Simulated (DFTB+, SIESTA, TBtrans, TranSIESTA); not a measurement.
# Green-function transport: butadienedithiolate between two C chains, part 3 of 6

A study of how the conductance of butadienedithiolate between two C chains changes with the level of theory. The current runs along the third cell vector; the first and last atoms are layers of the leads.

SIESTA 5.4.2, TranSIESTA 5.4.2, TBtrans 5.4.2, DFTB+ 25.1 with libNEGF and DFTB+ 25.1; PBE, numerical atomic orbitals (DZP), PseudoDojo norm-conserving files converted to PSML; other levels are named step by step (the session's first sound run).

So far. Step 2 (One principal layer of the lead): SIESTA lists orbital radii in bohr. The longest on the lead's atoms, 5.44 bohr, is 2.88 Å, so two such orbitals overlap up to 5.75 Å; the nearest atoms of layers two apart are 8.96 Å apart. The projectors of the pseudopotentials let the Hamiltonian reach a little farther than the overlap. Step 3 (The junction at zero bias, case PBE, DZP): The open region is not held to a fixed charge; it ends 0.034 electron over neutrality, which can shift levels.

## (4) Transmission at zero bias, case PBE, DZP

This step: PBE, numerical atomic orbitals (DZP), PseudoDojo norm-conserving files converted to PSML; open system by non-equilibrium Green functions (TBtrans 5.4.2).

With the Hamiltonian fixed, the transmission follows on an energy grid along the real axis; no further self-consistency is needed.

TBT.fdf

```
TS.Voltage 0 eV
%block TBT.k
  1 0 0 0.0
  0 1 0 0.0
  0 0 1 0.0
%endblock TBT.k
%block TBT.Contour.line
  from -2.0125 eV to 2.0125 eV
  delta 0.025 eV
  method mid-rule
%endblock TBT.Contour.line
TBT.T.Bulk true
TBT.DOS.Gf true
TBT.T.Eig 3
TBT.Elecs.Eta 0.0001 eV
TBT.DOS.A true
TBT.Current.Orb true
%include DEV.fdf
```

On the command line:

```sh
$ OMP_NUM_THREADS=1 tbtrans TBT.fdf > dzp.tbt0.out
```

Log:

```text
[set-up: chosen lines alone; mixer, timer, moment and ruler lines and repeats of a warning are left out throughout]
                           *  WELCOME TO TBtrans  *
reinit: Reading from file TBT.fdf
reinit: System Label: DEV
tbt: Number of transport k-points = 1
tbt: Electronic temperature (reference)             =  300.0000 K
tbt: No applied bias
tbt:           >> Electrodes <<
tbt: >> Left
tbt:   Chemical shift                               =    0.000000 eV
tbt:   Electronic temperature                       =  300.000000 K
tbt:   Electrode self-energy imaginary Eta          =  0.1000E-03 eV
tbt: >> Right
tbt:   Chemical shift                               =    0.000000 eV
tbt:   Electronic temperature                       =  300.000000 K
tbt:   Electrode self-energy imaginary Eta          =  0.1000E-03 eV
ts:              >> TBtrans contour <<
 Left principal cell is perfect!
 Right principal cell is perfect!
Region (14): [A]-device
  [ 7 -- 20 ]
  [ 1 -- 6 ]
  [ 7 -- 11 ]
  [ 21 -- 26 ]
  [ 16 -- 20 ]
Region (4): [TRI] device region
tbt: [memory] sum of electrode and sparse: 1.722 MB
tbt: Estimated file size of DEV.TBT.nc: 10.371 MB
[...]
Currents (ensure entire Fermi function window):
Left -> Right, V [V] / I [A]:  0.00000     V /  0.00000     A
Left -> Right, V [V] / P [W]:  0.00000     V /  0.00000     W
```

Elapsed: 8.6 s, on 1 MPI rank of Intel Xeon 6975P-C (Granite Rapids), shared host; peak memory 0.18 GiB.

This step gave:

- transmission at the Fermi level: 0.3412
- open channels of the lead: 2.000
- conductance: 0.3419 G₀
- thermopower: 5.803 μV/K

One spin. The transmission by energy, zero at the Fermi level:

energy (eV), transmission and a bar from the least value:
```
   -2.000       0.97 ###########################
   -1.900       0.97 ###########################
   -1.800       0.98 ###########################
   -1.700       0.99 ############################
   -1.600       1.00 ############################
   -1.500       1.01 ############################
   -1.425       1.01 ############################
   -1.400       1.01 ############################
   -1.300       1.00 ############################
   -1.200       0.98 ###########################
   -1.100       0.95 ##########################
   -1.000       0.90 ########################
   -0.900       0.83 ######################
   -0.800       0.76 ###################
   -0.700       0.69 ################
   -0.600       0.62 ##############
   -0.500       0.56 ###########
   -0.400       0.50 #########
   -0.300       0.45 #######
   -0.200       0.41 ######
   -0.100       0.37 ####
    0.000       0.34 ###
    0.100       0.32 ##
    0.200       0.30 #
    0.300       0.28 #
    0.400       0.27 
    0.500       0.26 
    0.600       0.26 
    0.700       0.26 
    0.800       0.26 
    0.900       0.27 
    1.000       0.28 #
    1.100       0.30 ##
    1.200       0.32 ##
    1.300       0.36 ####
    1.400       0.40 #####
    1.500       0.46 #######
    1.600       0.53 ##########
    1.700       0.63 ##############
    1.800       0.76 ###################
    1.900       0.93 ##########################
    2.000       1.05 ##############################
```

Mulliken DOS an atom, one spin over height of the atomic layer and energy from the Fermi level.

Values in states/eV, 22 rows by 10 columns, each cell a mean:
```
0.20 0.55 0.94 0.25 0.12 0.12 0.25 0.94 0.55 0.20
0.15 0.29 0.35 0.10 0.06 0.06 0.10 0.35 0.29 0.15
0.10 0.20 0.16 0.05 0.04 0.04 0.05 0.16 0.20 0.10
0.08 0.18 0.11 0.03 0.03 0.03 0.03 0.11 0.18 0.08
0.06 0.17 0.09 0.03 0.02 0.02 0.03 0.09 0.17 0.06
0.05 0.17 0.08 0.02 0.02 0.02 0.02 0.08 0.17 0.05
0.04 0.18 0.08 0.02 0.02 0.02 0.02 0.08 0.18 0.04
0.03 0.18 0.08 0.02 0.02 0.02 0.02 0.08 0.18 0.03
0.03 0.18 0.08 0.01 0.02 0.02 0.01 0.08 0.18 0.03
0.03 0.18 0.09 0.01 0.02 0.02 0.01 0.09 0.18 0.03
0.03 0.18 0.10 0.02 0.02 0.02 0.02 0.10 0.18 0.03
0.04 0.18 0.11 0.02 0.02 0.02 0.02 0.11 0.18 0.04
0.05 0.18 0.12 0.02 0.02 0.02 0.02 0.12 0.18 0.05
0.05 0.17 0.14 0.02 0.02 0.02 0.02 0.14 0.17 0.05
0.06 0.17 0.15 0.03 0.03 0.03 0.03 0.15 0.17 0.06
0.07 0.16 0.17 0.03 0.03 0.03 0.03 0.17 0.16 0.07
0.08 0.16 0.18 0.04 0.03 0.03 0.04 0.18 0.16 0.08
0.08 0.16 0.18 0.04 0.03 0.03 0.04 0.18 0.16 0.08
0.08 0.17 0.17 0.04 0.03 0.03 0.04 0.17 0.17 0.08
0.09 0.17 0.17 0.04 0.03 0.03 0.04 0.17 0.17 0.09
0.10 0.17 0.17 0.04 0.03 0.03 0.04 0.17 0.17 0.10
0.11 0.17 0.17 0.04 0.03 0.03 0.04 0.17 0.17 0.11
```
Columns: height of the atomic layer (Å) from 8.32 to 19.8 (not evenly spaced); rows upwards: energy from the Fermi level (eV) from -2 to 2.

One spin. The open channels of the lead stays at 2.00 for energy from -2 to 2 eV.

One spin; device region. Table of density of states, device by energy, zero at the Fermi level; read off at these points:

energy (eV), density of states, device (states/eV) and a bar from the least value:
```
     -2.0       1.21 ###
     -1.8       1.17 ###
     -1.6       1.16 ###
     -1.4       1.16 ###
     -1.2       1.15 ###
     -1.0       1.12 ##
     -0.8       1.06 ##
     -0.6       0.98 ##
     -0.4       0.90 #
     -0.2       0.83 #
      0.0       0.78 
      0.2       0.74 
      0.4       0.71 
      0.6       0.70 
      0.8       0.72 
      1.0       0.75 
      1.2       0.83 #
      1.4       0.99 ##
      1.6       1.38 ####
      1.8       2.68 ###########
      2.0       5.92 ##############################
```

Table of eigenchannel transmission by energy, zero at the Fermi level:

| energy (eV) | channel 1 | channel 2 |
| --- | --- | --- |
| -2.000 | 0.953 | 0.0199 |
| -1.800 | 0.964 | 0.0158 |
| -1.600 | 0.986 | 0.0127 |
| -1.400 | 1.000 | 0.0103 |
| -1.200 | 0.974 | 0.00835 |
| -1.000 | 0.889 | 0.00681 |
| -0.800 | 0.759 | 0.00557 |
| -0.600 | 0.618 | 0.00456 |
| -0.400 | 0.497 | 0.00372 |
| -0.200 | 0.404 | 0.00303 |
| 0.000 | 0.339 | 0.00245 |
| 0.200 | 0.296 | 0.00195 |
| 0.400 | 0.270 | 0.00151 |
| 0.600 | 0.259 | 0.00111 |
| 0.800 | 0.263 | 7.4e-4 |
| 1.000 | 0.282 | 4.0e-4 |
| 1.200 | 0.324 | 9.3e-5 |
| 1.400 | 0.400 | 5.1e-5 |
| 1.600 | 0.530 | 0.00182 |
| 1.800 | 0.736 | 0.0228 |
| 2.000 | 0.959 | 0.0924 |

The conductance is 0.342 G0. At the Fermi level one eigenchannel carries it, with T = 0.34. By hand: With G0 = 2e²/h = 77.48 µS, G = 0.342 × 77.48 µS = 26.5 µS, a resistance of 37.8 kΩ. Mott's formula S = −(π²k²T/3e) d ln T/dE has the factor 7.33 µV/K × eV at 300 K; T(−0.05 eV) = 0.3554 and T(+0.05 eV) = 0.3284 give a slope of -0.790 per eV and S ≈ 5.79 µV/K, against 5.80 from the full integral. The shot noise follows from the channels: F = ΣT(1 − T)/ΣT = 0.226 / 0.341 = 0.66.

## (5) The open system under bias, bias 0.5 V

This step: PBE, numerical atomic orbitals (DZP), PseudoDojo norm-conserving files converted to PSML; open system by non-equilibrium Green functions (TranSIESTA 5.4.2).

The lower lead's level is set to +0.25 eV and the upper one's to -0.25 eV. The run starts from the density of the voltage before, since a large jump in bias often fails to converge.

DEV.fdf

```
SystemLabel DEV
NumberOfAtoms 26
NumberOfSpecies 3
%block ChemicalSpeciesLabel
  1 6 C
  2 16 S
  3 1 H
%endblock ChemicalSpeciesLabel
LatticeConstant 1.0 Ang
%block LatticeVectors
  10.735780 0.000000 0.000000
  0.000000 9.000000 0.000000
  0.000000 0.000000 28.089054
%endblock LatticeVectors
AtomicCoordinatesFormat Ang
%block AtomicCoordinatesAndAtomicSpecies
  5.367890 4.500000 0.640000 1
  5.367890 4.500000 1.920000 1
  5.367890 4.500000 3.200000 1
  5.367890 4.500000 4.480000 1
  5.367890 4.500000 5.760000 1
  5.367890 4.500000 7.040000 1
  5.367890 4.500000 8.320000 1
  5.367890 4.500000 9.600000 1
  4.181592 4.499996 10.886544 2
  4.214478 4.499996 12.615867 1
  6.316402 4.499999 12.811223 3
  3.250003 4.499993 13.115964 3
  5.354812 4.499998 13.320422 1
  5.380971 4.499998 14.768632 1
  7.485780 4.499994 14.973092 3
  4.419381 4.500001 15.277831 3
  6.521305 4.499996 15.473188 1
  6.554191 4.499996 17.202511 2
  5.367890 4.500000 18.489054 1
  5.367890 4.500000 19.769054 1
  5.367890 4.500000 21.049054 1
  5.367890 4.500000 22.329054 1
  5.367890 4.500000 23.609054 1
  5.367890 4.500000 24.889054 1
  5.367890 4.500000 26.169054 1
  5.367890 4.500000 27.449054 1
%endblock AtomicCoordinatesAndAtomicSpecies
XC.Functional GGA
XC.Authors PBE
PAO.BasisSize DZP
PAO.EnergyShift 0.01 Ry
PAO.SplitNorm 0.15
Mesh.Cutoff 250 Ry
ElectronicTemperature 300 K
Spin non-polarized
MaxSCFIterations 120
SCF.MustConverge true
SCF.DM.Tolerance 0.002
SCF.H.Tolerance 0.03 eV
TS.SCF.DM.Tolerance 0.0001
TS.SCF.H.Tolerance 3.675e-04 Ry
SCF.Mixer.Method Pulay
SCF.Mixer.Weight 0.1
SCF.Mixer.History 4
WriteMullikenPop 1
%block kgrid.MonkhorstPack
  1 0 0 0.0
  0 1 0 0.0
  0 0 6 0.0
%endblock kgrid.MonkhorstPack
%block TS.Elecs
  Left
  Right
%endblock TS.Elecs
%block TS.Elec.Left
  HS ELEC.TSHS
  chemical-potential Left
  semi-inf-direction -A3
  electrode-position 1
  bulk true
  Eta 0.0001 eV
  Out-of-core true
  tbt.Out-of-core false
%endblock TS.Elec.Left
%block TS.Elec.Right
  HS ELEC.TSHS
  chemical-potential Right
  semi-inf-direction +A3
  electrode-position end -1
  bulk true
  Eta 0.0001 eV
  Out-of-core true
  tbt.Out-of-core false
%endblock TS.Elec.Right
%block TS.ChemPots
  Left
  Right
%endblock TS.ChemPots
%block TS.ChemPot.Left
  mu V/2
  contour.eq
    begin
      C-Left
      T-Left
    end
%endblock TS.ChemPot.Left
%block TS.Contour.C-Left
  part circle
  from -40.0 eV + V/2 to -10 kT + V/2
  points 25
  method g-legendre
%endblock TS.Contour.C-Left
%block TS.Contour.T-Left
  part tail
  from prev to inf
  points 10
  method g-fermi
%endblock TS.Contour.T-Left
%block TS.ChemPot.Right
  mu -V/2
  contour.eq
    begin
      C-Right
      T-Right
    end
%endblock TS.ChemPot.Right
%block TS.Contour.C-Right
  part circle
  from -40.0 eV - V/2 to -10 kT - V/2
  points 25
  method g-legendre
%endblock TS.Contour.C-Right
%block TS.Contour.T-Right
  part tail
  from prev to inf
  points 10
  method g-fermi
%endblock TS.Contour.T-Right
TS.Elecs.Neglect.Principal true
TS.Contours.Eq.Pole 2.5 eV
%block TS.Contours.nEq
  neq
%endblock TS.Contours.nEq
%block TS.Contour.nEq.neq
  part line
  from -|V|/2 - 5 kT to |V|/2 + 5 kT
  delta 0.02 eV
  method mid-rule
%endblock TS.Contour.nEq.neq
Diag.ParallelOverK true
SaveElectrostaticPotential true
DM.UseSaveDM true
SolutionMethod transiesta
TS.Voltage 0.5 eV
TS.SCF.dQ.Converge false
TS.Contours.nEq.Eta 0.005 eV
```

On the command line:

```sh
$ OMP_NUM_THREADS=1 siesta DEV.fdf > dzp.scf0.5.out
```

Log:

```text
[set-up: chosen lines alone; mixer, timer, moment and ruler lines and repeats of a warning are left out throughout]
                           *  WELCOME TO SIESTA  *
reinit: Reading from file DEV.fdf
reinit: System Label: DEV
# WARNING: This information might be incomplete!
siesta: System type = chain
initatomlists: Number of atoms, orbitals, and projectors:     26   306   216
redata: Spin configuration                          = none
redata: Mesh Cutoff                                 =   250.0000 Ry
redata: Max. number of SCF Iter                     =      120
Total number of electrons:    96.000000
siesta: k-grid: Number of k-points = 4
ts: Voltage                                         =    0.5000 Volts
ts: Electronic temperature                          =  300.000000 K
ts: Solution method                                 =    BTD
ts:           >> Electrodes <<
ts: >> Left
ts:   Semi-infinite direction for electrode         = negative wrt. E3
ts:   Chemical shift                                =    0.250000 eV
ts:   Electronic temperature                        =  300.000000 K
ts:   Bulk H, S in electrode region                 =    T
ts: >> Right
ts:   Semi-infinite direction for electrode         = positive wrt. E3
ts:   Chemical shift                                =   -0.250000 eV
ts:   Electronic temperature                        =  300.000000 K
ts:   Bulk H, S in electrode region                 =    T
ts:            >> Residual contour <<
ts:    Number of poles                              =   16
ts:    Number of poles                              =   16
ts:          >> Equilibrium contour <<
ts:         >> non-Equilibrium contour <<
 Left principal cell is perfect!
 Right principal cell is perfect!
Attempting to read DM, EDM from TSDE file... Succeeded...
                     *  WELCOME TO TRANSIESTA  *
InitMesh: MESH = 108 x 90 x 270 = 2624400
InitMesh: Mesh cutoff (required, used) =   250.000   255.361 Ry
[...]
transiesta: Charge distribution, target =     96.00000
Total charge                  [Q]  :     96.03354
Device                        [D]  :     46.30511
Left                          [E1] :    22.48263
Left                 / device [C1] :     1.58519
Right                         [E2] :    22.48263
Right                / device [C2] :     1.58519
Other                         [O]  :      1.59280
Excess charge                [dQ]  :  3.35443E-02
ts-q:         D        E1        C1        E2        C2         dQ
ts-q:    46.285    22.483     1.651    22.483     1.355 -0.151E+00
[...]
iscf     Eharris(eV)        E_KS(eV)     FreeEng(eV)     dDmax    Ef(eV) dHmax(eV)
ts-scf:    1    -5129.942490    -5136.811840    -5136.811840  0.354805 -4.625326  6.572110
ts-q:    46.646    22.483     0.572    22.483     1.658 -0.566E+00
ts-scf:    2    -5073.601943    -5117.307656    -5117.307656  1.480534 -4.625326 19.344074
ts-q:    46.833    22.483     1.658    22.483     1.667  0.715E+00
ts-scf:    3    -5169.537423    -5151.859142    -5151.859142  1.494259 -4.625326  4.886952
ts-q:    46.517    22.483     1.627    22.483     1.633  0.335E+00
ts-scf:    4    -5140.851400    -5146.539949    -5146.539949  0.278847 -4.625326  2.026607
ts-q:    46.252    22.483     1.571    22.483     1.558 -0.610E-01
ts-scf:    5    -5133.113542    -5140.088869    -5140.088869  0.152555 -4.625326  0.903132
ts-q:    46.345    22.483     1.593    22.483     1.599  0.960E-01
ts-scf:    6    -5145.421987    -5142.765268    -5142.765268  0.067837 -4.625326  0.494927
ts-q:    46.309    22.483     1.585    22.483     1.588  0.403E-01
ts-scf:    7    -5140.879854    -5141.834749    -5141.834749  0.019882 -4.625326  0.079590
ts-q:    46.309    22.483     1.586    22.483     1.587  0.397E-01
ts-scf:    8    -5141.805765    -5141.820683    -5141.820683  0.001920 -4.625326  0.051268
ts-q:    46.305    22.483     1.584    22.483     1.586  0.327E-01
ts-scf:    9    -5141.590183    -5141.706441    -5141.706441  0.002805 -4.625326  0.006497
ts-q:    46.305    22.483     1.584    22.483     1.586  0.332E-01
ts-scf:   10    -5141.724595    -5141.715458    -5141.715458  0.000361 -4.625326  0.002855
ts-q:    46.305    22.483     1.584    22.483     1.586  0.330E-01
ts-scf:   11    -5141.709238    -5141.712389    -5141.712389  0.000140 -4.625326  0.002342
ts-q:    46.305    22.483     1.584    22.483     1.586  0.331E-01
ts-scf:   12    -5141.717159    -5141.714727    -5141.714727  0.000198 -4.625326  0.003372
ts-q:    46.305    22.483     1.584    22.483     1.586  0.331E-01
ts-scf:   13    -5141.714146    -5141.714470    -5141.714470  0.000166 -4.625326  0.002394
ts-q:    46.305    22.483     1.584    22.483     1.586  0.329E-01
ts-scf:   14    -5141.708013    -5141.711267    -5141.711267  0.000093 -4.625326  0.001951
SCF Convergence by DM+H criterion
max |DM_out - DM_in|         :     0.0000928134
max |H_out - H_in|      (eV) :     0.0019513399
     Q(TS) - Q(dev)          :     0.0329177405
SCF cycle converged after 14 iterations
[...]
siesta: E_KS(eV) =            -3910.8690
[...]
Max    3.331710    constrained
[...]
Max    3.331710    constrained
[...]
transiesta: Charge distribution, target =     96.00000
Total charge                  [Q]  :     96.03292
Device                        [D]  :     46.30468
Left                          [E1] :    22.48263
Left                 / device [C1] :     1.58432
Right                         [E2] :    22.48263
Right                / device [C2] :     1.58586
Other                         [O]  :      1.59280
Excess charge                [dQ]  :  3.29177E-02
[...]
siesta: Final energy (eV):
siesta:  Band Struct. =   -1240.631915
siesta:       Kinetic =    2463.983643
siesta:       Hartree =    5448.522124
siesta:         Edftu =       0.000000
siesta:       Eso     =       0.000000
siesta:    Ext. field =       0.000000
siesta:         Exch. =   -1242.567002
siesta:         Corr. =    -113.916332
siesta:     Bulk bias =       0.000000
siesta:   Exch.-corr. =   -1356.483334
siesta:  Ion-electron =  -13140.329570
siesta:       Ion-ion =    2673.438105
siesta:       Ekinion =       0.000000
siesta: D3 dispersion =       0.000000
siesta:         Total =   -3910.869032
ts:         E-dN  =       0.229411
ts:     Band Stru =    -645.807346
ts:       Kinetic =    1171.321421
ts:      Ion-elec =  -13078.509583
ts:         Total =   -5141.711267
siesta:         Fermi =      -4.625326
siesta: Atomic forces (eV/Ang):
siesta:      1    0.000464    0.000000    1.418679
siesta:      2    0.002216    0.000000   -1.938965
siesta:      3   -0.004696   -0.000000    2.011106
siesta:      4   -0.011341   -0.000000   -2.220253
siesta:      5    0.047769    0.000000    2.076826
siesta:      6    0.166686    0.000001   -1.532325
siesta:      7   -0.257032   -0.000001    2.622752
siesta:      8   -0.239795   -0.000001    3.236079
siesta:      9   -2.428000   -0.000006   -3.091455
siesta:     10    1.807020    0.000006   -1.454464
siesta:     11    0.717164    0.000001   -0.491754
siesta:     12   -1.055625    0.000000   -0.268308
siesta:     13    1.113755    0.000000    2.339673
siesta:     14   -1.079202    0.000005   -2.316990
siesta:     15    1.059488   -0.000002    0.280207
siesta:     16   -0.725596   -0.000002    0.489346
siesta:     17   -1.766272    0.000006    1.331585
siesta:     18    2.185059   -0.000005    3.198839
siesta:     19    0.484703   -0.000001   -3.331710
siesta:     20    0.194957   -0.000001   -2.648407
siesta:     21   -0.190286    0.000001    2.534008
siesta:     22   -0.038400    0.000000   -2.167312
siesta:     23    0.016326   -0.000000    2.279363
siesta:     24    0.003786   -0.000000   -2.052882
siesta:     25   -0.002808    0.000000    1.945670
siesta:     26   -0.000387    0.000000   -2.385061
siesta: ----------------------------------------
siesta:    Tot   -0.000046    0.000001   -0.135754
[...]
WARNING: BASIS_ENTHALPY and BASIS_HARRIS_ENTHALPY files are deprecated. They will be removed in future releases.
[...]
Mulliken Atomic Populations:
Atom #   charge [q] valence [e]  Species
     1    -0.003931    4.003931  C
     2    -0.005371    4.005371  C
     3    -0.006181    4.006181  C
     4    -0.009565    4.009565  C
     5    -0.023133    4.023133  C
     6    -0.023007    4.023007  C
     7    -0.013181    4.013181  C
     8    -0.120602    4.120602  C
     9     0.165051    5.834949  S
    10     0.217982    3.782018  C
    11    -0.217520    1.217520  H
    12    -0.202474    1.202474  H
    13     0.210399    3.789601  C
    14     0.214896    3.785104  C
    15    -0.201667    1.201667  H
    16    -0.217679    1.217679  H
    17     0.213593    3.786407  C
    18     0.171421    5.828579  S
    19    -0.102649    4.102649  C
    20    -0.007339    4.007339  C
    21    -0.025996    4.025996  C
    22    -0.021176    4.021176  C
    23    -0.009305    4.009305  C
    24    -0.006181    4.006181  C
    25    -0.005371    4.005371  C
    26    -0.003931    4.003931  C
--------------------
 Total    -0.032918
[...]
dhscf: Vacuum level (max, mean) =    0.205305   -0.347601 eV
[...]
InitMesh               1       0.028       0.028     0.04
[...]
Job completed
Job completed
```

It took 66 s on 1 MPI rank; peak memory 0.55 GiB.

This step gave:

- excess charge of the open region: 0.0329 e

Electrostatic, mean over the points within 1.5 Å of the atoms' projections. Potential energy less that at 0 V, bias 0.5 V against z:

| z (Å) | potential energy less that at 0 V, bias 0.5 V (eV) |
| --- | --- |
| 0 | 0.250 |
| 1 | 0.242 |
| 2 | 0.234 |
| 3 | 0.227 |
| 4 | 0.221 |
| 5 | 0.216 |
| 6 | 0.216 |
| 7 | 0.220 |
| 8 | 0.197 |
| 9 | 0.179 |
| 10 | 0.151 |
| 11 | 0.125 |
| 12 | 0.0755 |
| 13 | 0.0331 |
| 14 | -0.00325 |
| 15 | -0.0458 |
| 16 | -0.0806 |
| 17 | -0.134 |
| 18 | -0.155 |
| 19 | -0.184 |
| 20 | -0.199 |
| 21 | -0.222 |
| 22 | -0.219 |
| 23 | -0.218 |
| 24 | -0.222 |
| 25 | -0.229 |
| 26 | -0.236 |
| 27 | -0.243 |

The open region is not held to a fixed charge; it ends 0.033 electron over neutrality, which can shift levels.

(Part 3 of 6 ends here.)

[Logs are printed without paths, hosts, clocks, repeated set-up lines and the standing remarks that a program may print on its own settings, such as how far it seeks lower states.]

[Hosts, paths, dates, database ids (printed as entryN), source tags and the programs' standing remarks are cut or masked in the printed files.]

[The hand estimate by Mott's formula is printed only where it lies within 25 % of the full integral.]
